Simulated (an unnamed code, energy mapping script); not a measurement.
**EuS in the rock-salt structure: a spin model with pencil and paper**

A handful of total energies of EuS in the rock-salt structure fix a spin model. One order is withheld as a test.

Main program and level: unnamed code; PBE with U = 6.6 eV on Eu f, strain in the xy plane +0 %; plane waves, collinear spin, no spin–orbit coupling.

## (1) Starting point

It takes space group Fm-3m (No. 225, cubic). Conventional cell: a = 5.993 Å, b = 5.993 Å, c = 5.993 Å, α = 90.00°, β = 90.00°, γ = 90.00°. Eu has 6 S at 3.00 Å nearest. Nearest to S lie 6 Eu at 3.00 Å. rocksalt prototype, lattice guessed from radii. Farther neighbours and most contacts between anions are not listed.

This cell was built for the study (rocksalt prototype, lattice guessed from radii), not taken from an experiment; the compound need not form in this structure.

The parent cell was relaxed beforehand in the unnamed code under PBE with U = 6.9 eV on Eu f, from parallel moments.

## (2) Two of the runs

The parallel order and one order with opposed moments, in one cell and on one mesh:

Contents of input.yaml:

```yaml
crystal:
  lattice:
    - [0.0, -2.996550254, -2.996550254]
    - [0.0, 2.996550254, -2.996550254]
    - [5.9931005081, 0.0, 0.0]
  atoms:
    - { symbol: Eu, position: [0.5, 0.5, 0.5], spin: 7.0 }
    - { symbol: Eu, position: [0.0, 0.0, 0.0], spin: 7.0 }
    - { symbol: S, position: [0.5, 0.5, 0.0] }
    - { symbol: S, position: [0.0, 0.0, 0.5] }
magnetization:
  spin_polarized: true
kpoints:
  mp_grid: { grid: [6, 6, 5] }
hamiltonian:
  xc: pbe
  hubbard: { sites: [{ species: Eu, l: f, u_eff: 6.6 }] }
scf:
  occupations: { method: fermi_dirac, width: 0.03 }
output:
  eigenvalues: true
  write_density: true
  write_potential: true
  elf: true
  volumetric_format: npy
```

On the command line:

```console
$ dft run input.yaml --threads 1 --pin off --max-ram 3072MiB --backend cpu --events-out ev --progress --plain --runs-dir out
```

Numbers of over 12 decimals in the logs are rounded to 6 here.

Output:

```text
Eu: projections on atomic orbitals take those of the free atom [Kr 4d10] 4f7 5s2 5p6 5d0 6s2, of charge +0.00 (hamiltonian.pseudopotentials.projection_atoms); the dataset's partial waves leave at most 1.0e-3 of an orbital's norm unspanned inside its sphere
[...]
k-point 0 ↑: bands = [... 19 lower, 7.3616, 7.3616, 7.3877, 7.4189, 7.4189, 7.4190, 8.1244, 8.1244, ... 12 higher]
  k-point 1 ↑: bands = [... 19 lower, 7.3551, 7.3612, 7.3661, 7.4050, 7.4050, 7.4078, 8.0747, 8.1169, ... 12 higher]
  k-point 2 ↑: bands = [... 19 lower, 7.3510, 7.3510, 7.3724, 7.3724, 7.3793, 7.4329, 7.6180, 8.1317, ... 12 higher]
  k-point 29 ↓: bands = [... 19 lower, 13.4025, 14.4543, 14.4543, 15.1673, 15.1673, 16.2556, 16.2556, 17.1593, ... 12 higher]
Occupation matrices written to <dir>
[key lines of the parts left out:]
SCF converged after 11 iterations (7 of them in the search for the orbital order of the open f shells)
Magnetization: 14.0000 μB (30.0000 up, 16.0000 down)
Free energy (F): -19345.196900 eV
Fermi energy:    9.039960 eV
```

The job ended after 46 s (1 thread of Arm Neoverse V2, shared host; peak memory 0.52 GiB).

input.yaml: that of step 2 with these lines changed.

```diff
@@ -7,3 +7,3 @@
     - { symbol: Eu, position: [0.5, 0.5, 0.5], spin: 7.0 }
-    - { symbol: Eu, position: [0.0, 0.0, 0.0], spin: 7.0 }
+    - { symbol: Eu, position: [0.0, 0.0, 0.0], spin: -7.0 }
     - { symbol: S, position: [0.5, 0.5, 0.0] }
```

Output:

```text
[...]
Crystal: 4 atoms, lattice volume = 107.628 Å³
Basis set: ecut = 420 eV, 2101 PW (Γ)
Bands: 39, of which v1, the nominal top of the filled ones, is band 23 counted from 1 (22 counted from 0)
Symmetry: 16 space group operations
[...]
k-points: 30 of 180
[...]
k-point 1 ↑: bands = [... 19 lower, 7.6380, 7.8329, 8.2756, 8.2756, 9.8546, 11.5048, 11.6129, 12.0915, ... 12 higher]
  k-point 2 ↑: bands = [... 19 lower, 7.4467, 7.5540, 8.1988, 8.1988, 10.1697, 10.9972, 12.1111, 12.7149, ... 12 higher]
  k-point 29 ↓: bands = [... 19 lower, 7.4388, 7.4590, 7.4590, 7.6362, 11.5224, 11.5224, 13.2281, 13.2281, ... 12 higher]
Occupation matrices written to <dir>
[key lines of the parts left out:]
SCF converged after 13 iterations (7 of them in the search for the orbital order of the open f shells)
Magnetization: -0.0000 μB (23.0000 up, 23.0000 down)
Free energy (F): -19345.185676 eV
Fermi energy:    9.038713 eV
```

Wall time 57 s (1 thread); peak memory 0.52 GiB.

At zero occupation width the energies are -19345.19690 and -19345.18568 eV for 2 Eu atoms, so ΔE = 1000 × (-19345.18568 − (-19345.19690)) / 2 = 5.61 meV a magnetic atom.

## (3) The orders used, and who is opposed

Each order is measured in this way from the parallel run of its own cell. n counts, for a mean magnetic atom, the neighbours of each shell whose moment is opposed.

| order | ΔE (meV) | n at 4.24 Å (of 12) | n at 5.99 Å (of 6) |
| --- | --- | --- | --- |
| compensated +− in cell A | 5.61 | 8 | 0 |
| compensated +− in cell B | 2.68 | 6 | 6 |
| uncompensated ++− in cell C | ? | 6.67 | 2.67 |

Wanted: the couplings, and ΔE of the order “uncompensated ++− in cell C”.

## (4) The equations

With E = −Σ J e·e over ordered pairs of unit vectors, an atom's energy is −Σ J (z − 2n), since each opposed neighbour turns +1 into −1. Against the parallel order, ΔE = 2 Σ n J:

- 16 J₁ = 5.61
- 12 J₁ + 12 J₂ = 2.68

Cramer's rule: the determinant of the left side is D = 192; with the column of each J replaced by the energies it is D₁ = 67.32 and D₂ = -24.44. So J₁ = 0.351 meV and J₂ = -0.127 meV.

## (5) The order left out

ΔE = 13.34 × (0.351) + 5.34 × (-0.127) = 4.00 meV.

## (6) Mean-field temperature

In the lowest order (parallel) a spin feels the field h = 2 J₀ m with J₀ = Σ J (z − 2n) = (0.351) × (12) + (-0.127) × (6) = 3.444 meV. For classical unit spins m ≈ h/3k_BT near the transition, so k_BT = 2 J₀/3 and T = 2 × 3.444 / (3 × 0.08617) = 26.6 K.

## (7) Outcome

```
J₁, Eu–Eu at 4.24 Å                 : 0.351 meV
J₂, Eu–Eu at 5.99 Å                 : -0.127 meV
ΔE predicted for the withheld order : 4.00 meV
ΔE of the withheld run              : 4.04 meV
mean-field temperature by hand      : 26.6 K
```

**Reading.** The hand solution predicts 4.00 meV and the withheld run gave 4.04 meV, a miss of 0.05 meV on a scale of 5.61 meV, so these shells carry the energies well. A least-squares fit to all 4 orders gives 0.355, -0.126 and -0.00166 meV, with a third shell at 7.34 Å that the hand model leaves out. The least-squares couplings give 26.8 K in mean field. This set was picked because its moments stay put and its equations are well conditioned; many sets are less well behaved. Shells left out of the hand model add to these values wherever the orders used reverse them, so each J is partly a sum. A fit with one more shell, at 8.48 Å, gives 0.35, -0.13, -5.4e-4 and 0.0029 meV and 26.9 K in mean field. The cell was built from a prototype and relaxed; a distortion that needs a larger cell, or another structure that the compound may prefer, is not captured.

14 further runs of the session are left out of this account and of its counts and ranges: runs hit by known faults of a program or its files, repeats, responses too ill-conditioned to give a U, cells squeezed past sense, harmless faults, or fits whose shells could not be counted again from the structure.

[Logs and program files are shortened in this print: banners, set-up blocks, solver, clock and traceback lines can be left out without a mark of their own.]

[Logs are printed without paths, hosts, clocks, repeated set-up lines and the standing remarks that a program may print on its own settings, such as how far it seeks lower states.]

[Hosts, paths, dates, database ids (printed as entryN), source tags and the programs' standing remarks are cut or masked in the printed files.]

[Where a cell is said to come from a database of computed structures, the database is the Materials Project.]
